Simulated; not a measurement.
# Simulated STM of Pb(100)-(2x1)-Co, hollow site, part 3 of 3

Wanted: filled- and empty-state images of Pb(100)-(2x1)-Co, hollow site.

Plane-wave DFT, PBE-D3(BJ), built-in PAW (the session's first sound run).

So far, work function, upper face (eV): step 2 (relaxation, PBE D3(BJ)) 3.92; step 3 (band densities for the images, PBE D3(BJ)) 3.88; step 4 (another functional: hamiltonian.xc = "r2scan") 3.95; step 5 (another functional: hamiltonian.xc = "lda") 4.20.

## 7. A changed input

Another changed input: it repeats the earlier run that gave the images with scf.mixing.algorithm to msr1, scf.mixing.beta to 0.9 and scf.eigensolver.kind to davidson; its output block differs too.

File input.yaml:

```yaml
crystal:
  lattice:
    - [7.0003571337, 0.0, 0.0]
    - [0.0, 3.5001785669, 0.0]
    - [0.0, 0.0, 25.677481936]
  atoms:
    - { symbol: Pb, position: [0.25, 0.5, 0.331029344] }
    - { symbol: Pb, position: [0.75, 0.5, 0.331029344] }
    - { symbol: Pb, position: [0.0, 0.0, 0.4274173] }
    - { symbol: Pb, position: [0.5, 0.0, 0.4274173] }
    - { symbol: Pb, position: [0.25, 0.5, 0.5250396657] }
    - { symbol: Pb, position: [0.75, 0.5, 0.5300487236] }
    - { symbol: Pb, position: [-0.0254938523, 0.0, 0.6353466874] }
    - { symbol: Pb, position: [0.5254938523, 0.0, 0.6353466874] }
    - { symbol: Co, position: [0.25, 0.5, 0.6249228967], spin: 2.0 }
magnetization:
  spin_polarized: true
kpoints:
  mp_grid: { grid: [10, 18, 1] }
hamiltonian:
  xc: pbe
  dispersion: d3bj
scf:
  occupations: { method: fermi_dirac, width: 0.05 }
  convergence: { dr2_threshold: 1.0e-09 }
  n_extra_bands: 20
  mixing: { algorithm: msr1, beta: 0.9 }
  eigensolver: { kind: davidson }
efield:
  axis: 3
  dipole_correction: true
  ramp_position: 0.97
  ramp_width: 0.06
output:
  band_densities: [{ e_range: [-1.0, 0] }, { e_range: [0, 1.0] }]
  write_potential: true
  write_density: true
  volumetric_format: npy
```

Command:

```
$ dft run input.yaml --threads 4 --pin off --max-ram 12288MiB --backend cpu --events-out ev --progress --plain --runs-dir out
```

The job ended after 17 min (4 threads of Arm Neoverse N1, shared host; peak memory 5.1 GiB).

This step gave:

```
energy at zero smearing        : -100377.8090 eV
total moment                   : 0.5732 μB
work function, upper face      : 3.881 eV
work function, lower face      : 3.754 eV
dipole along the normal        : -0.01708 e·Å
decay constant at -1 V         : 1.108 Å⁻¹
decay constant at +1 V         : 1.003 Å⁻¹
step between the vacuum levels : 0.1261 eV
```

Tip height over the top atom over a1 and a2. Constant current at the density 9.224e-04 e/Å^3, sample bias -1 V.

Ten even steps from '0' (2.17 Å) to '9' (2.67 Å):
```
987543334578999998889999
986543334568999988888999
876544444567899987778999
876554445567888877777888
776655555667788776667788
776666666667777665556677
666666666666666554445566
666667776666655443334455
566677777666554322222345
556677777665543211011234
456777777765443210001234
456777777765432100000123
456777777765443210001234
556677777665543211011234
566677777666554322222345
666667776666655443334455
666666666666666554445566
776666666667777665556677
776655555667788776667788
876554445567888877777888
876544444567899987778999
986543334568999988888999
987543334578999998889999
987543334578999998889999
```
Columns: a1 from 0 to 0.958; rows upwards: a2 from 0 to 0.958.

Tip height over the top atom over a1 and a2. Constant current at the density 9.544e-04 e/Å^3, sample bias -1 V, tip polarisation 0.4 along the up spin.

Ten even steps from '0' (2.21 Å) to '9' (2.68 Å):
```
976432123467999998889999
876432223467899988888999
876432223467899987778999
876443334467888877777888
765544444556788776667788
765554445556777665556677
665555555556666554445566
555555555555555443334455
555566666555544322122344
455566666555443211011234
445566666554432210001223
445666666654432100000123
445566666554432210001223
455566666555443211011234
555566666555544322122344
555555555555555443334455
665555555556666554445566
765554445556777665556677
765544444556788776667788
876443334467888877777888
876432223467899987778999
876432223467899988888999
976432123467999998889999
976421112467999998889999
```
Columns: a1 from 0 to 0.958; rows upwards: a2 from 0 to 0.958.

Tip height over the top atom over a1 and a2. Constant current at the density 1.706e-03 e/Å^3, sample bias +1 V.

Values in Å, 12 rows by 16 columns, each cell a mean:
```
2.57 2.52 2.45 2.40 2.39 2.41 2.48 2.54 2.59 2.59 2.56 2.52 2.50 2.53 2.58 2.60
2.56 2.52 2.48 2.45 2.44 2.45 2.49 2.53 2.57 2.57 2.53 2.49 2.47 2.50 2.55 2.57
2.54 2.52 2.51 2.51 2.51 2.51 2.52 2.53 2.54 2.52 2.48 2.43 2.41 2.45 2.50 2.53
2.51 2.53 2.54 2.56 2.56 2.55 2.54 2.52 2.50 2.47 2.42 2.37 2.34 2.38 2.44 2.48
2.49 2.53 2.57 2.59 2.60 2.59 2.55 2.52 2.47 2.42 2.35 2.30 2.28 2.31 2.38 2.43
2.48 2.53 2.58 2.61 2.62 2.60 2.56 2.51 2.45 2.39 2.32 2.26 2.24 2.28 2.35 2.41
2.48 2.53 2.58 2.60 2.61 2.60 2.56 2.51 2.46 2.40 2.33 2.28 2.25 2.29 2.36 2.42
2.50 2.53 2.56 2.58 2.58 2.57 2.55 2.52 2.48 2.44 2.38 2.33 2.31 2.34 2.41 2.46
2.52 2.52 2.53 2.53 2.54 2.53 2.53 2.52 2.52 2.50 2.45 2.40 2.38 2.41 2.47 2.51
2.55 2.52 2.49 2.48 2.47 2.48 2.50 2.53 2.55 2.55 2.51 2.46 2.45 2.48 2.53 2.55
2.57 2.52 2.46 2.42 2.41 2.43 2.48 2.54 2.58 2.58 2.55 2.51 2.49 2.52 2.57 2.59
2.58 2.52 2.44 2.39 2.38 2.40 2.47 2.54 2.59 2.60 2.57 2.53 2.51 2.54 2.59 2.60
```
Columns: a1 from 0 to 0.958; rows upwards: a2 from 0 to 0.958.

Tip height over the top atom over a1 and a2. Constant current at the density 1.701e-03 e/Å^3, sample bias +1 V, tip polarisation 0.4 along the up spin.

Ten even steps from '0' (2.23 Å) to '9' (2.62 Å):
```
987654445678999887778899
987654445678999877677899
887655555678898876667889
887666566678888766566788
877766666777887765556778
777777777777777654445677
777788888777776543334567
677888888877665432223456
677889998877654321112345
677899999877654321012345
677899999877653210001235
667899999876643210001234
677899999877653210001235
677899999877654321012345
677889998877654321112345
677888888877665432223456
777788888777776543334567
777777777777777654445677
877766666777887765556778
887666566678888766566788
887655555678898876667889
987654445678999877677899
987654445678999887778899
987644344678999987778999
```
Columns: a1 from 0 to 0.958; rows upwards: a2 from 0 to 0.958.

```
                                                   quantity  this run  earlier run  difference
                             work function, upper face (eV)     3.881        3.881      2.5e-5
                             work function, lower face (eV)     3.754        3.754     -3.5e-5
                              dipole along the normal (e·Å)  -0.01708     -0.01707     -8.1e-6
                                          total moment (μB)    0.5732       0.5732      6.5e-6
                               decay constant at -1 V (Å⁻¹)     1.108        1.108      6.5e-7
               corrugation at -1 V, setpoint from 2.5 Å (Å)    0.5010       0.5010     -3.2e-7
corrugation at -1 V, setpoint from 2.5 Å, polarised tip (Å)    0.4628       0.4628     -2.9e-7
                               decay constant at +1 V (Å⁻¹)     1.003        1.003      2.9e-7
               corrugation at +1 V, setpoint from 2.5 Å (Å)    0.3873       0.3873     -2.5e-6
```

Nothing in the table moves by 0.01 in its unit (for the dipole 0.5 % and 5e-5 e·Å). The run took 23 SCF cycles against 16.

## 8. Summary of results

```
work function                                                         : 3.88 eV
filled states, sample bias -0.3 V, setpoint the mean density at 2.5 Å : corrugation 0.53 Å, highest over Pb
filled states, sample bias -0.3 V, setpoint the mean density at 4 Å   : corrugation 0.14 Å, highest over Pb
filled states, sample bias -1 V, setpoint the mean density at 2.5 Å   : corrugation 0.50 Å, highest over Pb
filled states, sample bias -1 V, setpoint the mean density at 4 Å     : corrugation 0.14 Å, highest over Pb
filled states, sample bias -2 V, setpoint the mean density at 2.5 Å   : corrugation 0.58 Å, highest over Pb
filled states, sample bias -2 V, setpoint the mean density at 4 Å     : corrugation 0.19 Å, highest over Pb
empty states, sample bias +0.3 V, setpoint the mean density at 2.5 Å  : corrugation 0.47 Å, highest over Co
empty states, sample bias +0.3 V, setpoint the mean density at 4 Å    : corrugation 0.24 Å, highest over Co
empty states, sample bias +1 V, setpoint the mean density at 2.5 Å    : corrugation 0.39 Å, highest over Co
empty states, sample bias +1 V, setpoint the mean density at 4 Å      : corrugation 0.14 Å, highest over Co
empty states, sample bias +2 V, setpoint the mean density at 2.5 Å    : corrugation 0.52 Å, highest over Pb
empty states, sample bias +2 V, setpoint the mean density at 4 Å      : corrugation 0.28 Å, highest over Pb
```

In words: The bright spots lie over Pb in the filled states and over Co or, by bias and height, over Pb in the empty states, with corrugations from 0.14 to 0.58 Å. Between 3 and 5 Å the density falls as exp(−2κz) with κ from 0.89 to 1.14 Å⁻¹, so the current drops by a factor of 5.9 to 9.8 per ångström. A spin-polarised tip changes the corrugation; over all biases run the largest change is from 0.53 to 0.48 Å. The Tersoff-Hamann model takes an s-wave tip and leaves out forces between tip and sample. Images nearer than 3 Å are at the edge of what it can describe. The in-plane cell was held at the value typed in, not relaxed. The magnetic order is the one reached from the typed start; other orders were not compared. Spin-orbit coupling is left out, which matters for the bands of elements this heavy.

[Logs are printed without paths, hosts, clocks, repeated set-up lines and the standing remarks that a program may print on its own settings, such as how far it seeks lower states.]

[Hosts, paths, dates, database ids (printed as entryN), source tags and the programs' standing remarks are cut or masked in the printed files.]
